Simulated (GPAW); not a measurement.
# Work function of 1T-SbSI monolayer at several levels, part 2 of 3

How far do functional and basis move the work function of 1T-SbSI monolayer? Where a layer proves gapped, the work function hangs on where the smearing puts the Fermi level, and the band edges take its place.

GPAW 26.7.0; GPAW, PAW setups; layer in a repeated cell with vacuum, relaxation of atoms and in-plane cell (the session's first sound run).

So far, upper work function (eV): step 3 (plane waves, PBE) 5.30.

## (4) Self-consistent run: xc = "revPBE"

Level of this step: GPAW, PAW setups; slab in vacuum (GPAW).

The same geometry under revPBE, to see how far the functional moves the levels against the vacuum.

File run.py:

```python
import json
import numpy as np
from ase import Atoms
from gpaw import GPAW, PW

slab = Atoms(
    ['I', 'Sb', 'S'],
    positions=[
        [2.04192, 1.17891, 7.00000],
        [0.00000, -0.00000, 9.13938],
        [0.00000, 2.35781, 10.44610]],
    cell=[[4.08384, 0.0, 0.0], [-2.04192, 3.53672, 0.0], [0.0, 0.0, 17.4461]],
    pbc=[True, True, False])

slab.calc = GPAW(mode=PW(400), xc='revPBE', kpts={'size': (9, 9, 1), 'gamma': True},
                 occupations={'name': 'fermi-dirac', 'width': 0.05}, nbands='160%',
                 convergence={'density': 1e-05}, maxiter=200,
                 poissonsolver={'dipolelayer': 'xy'},
                 symmetry={'tolerance': 1e-3}, txt='slab.txt')
result = {}
energy = slab.get_potential_energy()
fermi = slab.calc.get_fermi_level()
v = slab.calc.get_electrostatic_potential().mean((0, 1)) - fermi
n = slab.calc.get_pseudo_density().mean((0, 1))
L = slab.cell[2, 2]
z = np.arange(len(v)) * L / len(v)
low, high = slab.positions[:, 2].min(), slab.positions[:, 2].max()
below, above = np.interp([low - 4.8, high + 4.8], z, v)
slopes = [np.interp(x, z, np.gradient(v, z)) for x in (low - 4.8, high + 4.8)]
eps = np.array([[slab.calc.get_eigenvalues(k, s) for k in range(len(slab.calc.get_ibz_k_points()))]
                for s in range(slab.calc.get_number_of_spins())]) - fermi
top, bottom = eps[eps < 0].max(), eps[eps > 0].min()
dipole = slab.get_dipole_moment()[2]
print(f'energy {energy:.4f} eV, Fermi level {fermi:.4f} eV, dipole {dipole:.5f} e A')
print(f'potential 4.8 A off the faces, from the Fermi level: lower {below:.4f} eV, upper {above:.4f} eV')
print(f'slope of the potential there: lower {slopes[0]:.5f}, upper {slopes[1]:.5f} eV/A')
print(f'nearest levels on the mesh: {top:.4f} and {bottom:.4f} eV')
print('magnetic moment', round(slab.get_magnetic_moment(), 3))
result.update(energy=energy, fermi=fermi, dipole=dipole, below=below, above=above, slopes=slopes, edges=[top, bottom],
              z=z.tolist(), v=v.tolist(), n=n.tolist(), positions=slab.positions.tolist(),
              forces=slab.get_forces(apply_constraint=False).tolist(), moments=slab.get_magnetic_moments().tolist())
json.dump(result, open('result.json', 'w'))
```

On the command line:

```bash
> OMP_NUM_THREADS=1 OPENBLAS_NUM_THREADS=1 python run.py
```

Output:

```text
energy -9.8943 eV, Fermi level -1.2864 eV, dipole -0.03273 e A
potential 4.8 A off the faces, from the Fermi level: lower 4.7768 eV, upper 5.1866 eV
slope of the potential there: lower -0.00015, upper 0.00008 eV/A
nearest levels on the mesh: -0.8538 and 0.7600 eV
magnetic moment 0.0
```

The job ended after 37 s (1 thread of Arm Neoverse N1, shared host; peak memory 0.21 GiB).

This step gave:

* dipole along the normal: -0.03273 e·Å
* levels nearest the Fermi level on the mesh: -0.8538, 0.7600 eV from the Fermi level
* upper work function: 5.187 eV
* lower work function: 4.777 eV
* upper ionisation energy: 6.040 eV

Table of electrostatic potential energy of an electron (without an applied field's), less the Fermi level, planar mean by z:

```
z (Å)  electrostatic potential energy of an electron (without an applied field's), less the Fermi level, planar mean (eV)
  0.0                                                                                                                4.98
  0.5                                                                                                                4.78
  1.0                                                                                                                4.78
  1.5                                                                                                                4.78
  2.0                                                                                                                4.78
  2.5                                                                                                                4.78
  3.0                                                                                                                4.78
  3.5                                                                                                                4.78
  4.0                                                                                                                4.77
  4.5                                                                                                                4.75
  5.0                                                                                                                4.64
  5.5                                                                                                                4.16
  6.0                                                                                                                2.05
  6.5                                                                                                               -5.64
  7.0                                                                                                               -15.1
  7.5                                                                                                               -6.41
  8.0                                                                                                              -0.619
  8.5                                                                                                               -4.18
  9.0                                                                                                               -13.6
  9.5                                                                                                               -10.6
 10.0                                                                                                               -6.93
 10.5                                                                                                               -10.6
 11.0                                                                                                              -0.495
 11.5                                                                                                                3.91
 12.0                                                                                                                4.91
 12.5                                                                                                                5.13
 13.0                                                                                                                5.17
 13.5                                                                                                                5.18
 14.0                                                                                                                5.19
 14.5                                                                                                                5.19
 15.0                                                                                                                5.19
 15.5                                                                                                                5.19
 16.0                                                                                                                5.19
 16.5                                                                                                                5.19
 17.0                                                                                                                5.19
```

Table of pseudo valence density, planar mean by z:

```
z (Å)  pseudo valence density, planar mean (e/Å³)
 0.00                                           0
 0.43                                           0
 0.86                                           0
 1.29                                           0
 1.94                                      1.3e-6
 2.37                                      3.3e-6
 2.80                                      1.0e-5
 3.23                                      3.5e-5
 3.66                                      1.3e-4
 4.09                                      4.5e-4
 4.74                                     0.00307
 5.17                                      0.0113
 5.60                                      0.0407
 6.03                                       0.130
 6.46                                       0.264
 6.89                                       0.145
 7.54                                       0.288
 7.97                                       0.204
 8.40                                       0.225
 8.83                                       0.664
 9.26                                        1.04
 9.69                                       0.435
10.34                                       0.291
10.77                                       0.270
11.20                                       0.145
11.63                                      0.0446
12.06                                      0.0117
12.49                                     0.00308
13.14                                      4.4e-4
13.57                                      1.2e-4
14.00                                      3.4e-5
14.43                                      9.5e-6
14.86                                      2.6e-6
15.29                                           0
15.94                                           0
16.37                                           0
16.80                                           0
17.23                                           0
```

Force by atom:

```
atom  x (eV/Å)  y (eV/Å)  z (eV/Å)   size
  I1     0.000     0.000    -0.122  0.122
 Sb2     0.000     0.000     0.010  0.010
  S3     0.000     0.000     0.110  0.110
```

The highest filled level lies 0.854 eV under the Fermi level, so the ionisation energy from the upper face is 5.187 + 0.854 = 6.040 eV, against 6.130 eV in the base run.

## (5) Self-consistent run: xc = "vdW-DF2"

The same geometry under vdW-DF2, to see how far the functional moves the levels against the vacuum (the van der Waals functionals take revPBE setups).

run.py, as its differences from that of step 4:

```diff
@@ -14,3 +14,3 @@
 
-slab.calc = GPAW(mode=PW(400), xc='revPBE', kpts={'size': (9, 9, 1), 'gamma': True},
+slab.calc = GPAW(mode=PW(400), xc='vdW-DF2', kpts={'size': (9, 9, 1), 'gamma': True},
                  occupations={'name': 'fermi-dirac', 'width': 0.05}, nbands='160%',
```

Output:

```text
energy -244.3312 eV, Fermi level -1.6308 eV, dipole -0.03359 e A
potential 4.8 A off the faces, from the Fermi level: lower 5.2532 eV, upper 5.6737 eV
slope of the potential there: lower -0.00031, upper 0.00017 eV/A
nearest levels on the mesh: -0.8559 and 0.7600 eV
magnetic moment 0.0
```

It took 56 s on 1 thread; peak memory 0.37 GiB.

This step gave:

```yaml
dipole_along_the_normal: -0.03359 e·Å
levels_nearest_the_fermi_level_on_the_mesh: -0.8559, 0.7600 eV from the Fermi level
upper_work_function: 5.674 eV
lower_work_function: 5.253 eV
upper_ionisation_energy: 6.530 eV
```

The highest filled level lies 0.856 eV under the Fermi level, so the ionisation energy from the upper face is 5.674 + 0.856 = 6.530 eV, against 6.130 eV in the base run.

## (6) OptPBE vdW: xc = "optPBE-vdW"

The same geometry under optPBE-vdW, to see how far the functional moves the levels against the vacuum (the van der Waals functionals take revPBE setups).

run.py, as its differences from that of step 5:

```diff
@@ -14,3 +14,3 @@
 
-slab.calc = GPAW(mode=PW(400), xc='vdW-DF2', kpts={'size': (9, 9, 1), 'gamma': True},
+slab.calc = GPAW(mode=PW(400), xc='optPBE-vdW', kpts={'size': (9, 9, 1), 'gamma': True},
                  occupations={'name': 'fermi-dirac', 'width': 0.05}, nbands='160%',
```

Output:

```text
energy -46.4501 eV, Fermi level -1.5292 eV, dipole -0.03282 e A
potential 4.8 A off the faces, from the Fermi level: lower 5.0887 eV, upper 5.4995 eV
slope of the potential there: lower -0.00019, upper 0.00010 eV/A
nearest levels on the mesh: -0.8533 and 0.7603 eV
magnetic moment 0.0
```

Wall time 54 s (1 thread); peak memory 0.37 GiB.

Numbers from this step:

| Quantity | Value |
| --- | --- |
| dipole along the normal | -0.03282 e·Å |
| levels nearest the Fermi level on the mesh | -0.8533, 0.7603 eV from the Fermi level |
| upper work function | 5.500 eV |
| lower work function | 5.089 eV |
| upper ionisation energy | 6.353 eV |

The highest filled level lies 0.853 eV under the Fermi level, so the ionisation energy from the upper face is 5.500 + 0.853 = 6.353 eV, against 6.130 eV in the base run.

## (7) Self-consistent run: xc = "RPBE"

The same geometry under RPBE, to see how far the functional moves the levels against the vacuum.

run.py, as its differences from that of step 6:

```diff
@@ -14,3 +14,3 @@
 
-slab.calc = GPAW(mode=PW(400), xc='optPBE-vdW', kpts={'size': (9, 9, 1), 'gamma': True},
+slab.calc = GPAW(mode=PW(400), xc='RPBE', kpts={'size': (9, 9, 1), 'gamma': True},
                  occupations={'name': 'fermi-dirac', 'width': 0.05}, nbands='160%',
```

Output:

```text
energy -9.8115 eV, Fermi level -1.2738 eV, dipole -0.03304 e A
potential 4.8 A off the faces, from the Fermi level: lower 4.7727 eV, upper 5.1863 eV
slope of the potential there: lower -0.00016, upper 0.00009 eV/A
nearest levels on the mesh: -0.8581 and 0.7658 eV
magnetic moment 0.0
```

The job ended after 37 s (1 thread; peak memory 0.21 GiB).

Numbers from this step:

```yaml
dipole_along_the_normal: -0.03304 e·Å
levels_nearest_the_fermi_level_on_the_mesh: -0.8581, 0.7658 eV from the Fermi level
upper_work_function: 5.186 eV
lower_work_function: 4.773 eV
upper_ionisation_energy: 6.044 eV
```

The electrostatic potential energy of an electron (without an applied field's), less the Fermi level, planar mean by z:

```
z (Å)  electrostatic potential energy of an electron (without an applied field's), less the Fermi level, planar mean (eV)
    0                                                                                                                4.98
    1                                                                                                                4.77
    2                                                                                                                4.77
    3                                                                                                                4.77
    4                                                                                                                4.77
    5                                                                                                                4.63
    6                                                                                                                2.03
    7                                                                                                               -15.1
    8                                                                                                              -0.653
    9                                                                                                               -13.6
   10                                                                                                               -6.96
   11                                                                                                              -0.518
   12                                                                                                                4.90
   13                                                                                                                5.17
   14                                                                                                                5.19
   15                                                                                                                5.19
   16                                                                                                                5.19
   17                                                                                                                5.19
```

The highest filled level lies 0.858 eV under the Fermi level, so the ionisation energy from the upper face is 5.186 + 0.858 = 6.044 eV, against 6.130 eV in the base run.

[end of part 2 of 3]

[Logs are printed without paths, hosts, clocks, repeated set-up lines and the standing remarks that a program may print on its own settings, such as how far it seeks lower states.]

[Hosts, paths, dates, database ids (printed as entryN), source tags and the programs' standing remarks are cut or masked in the printed files.]
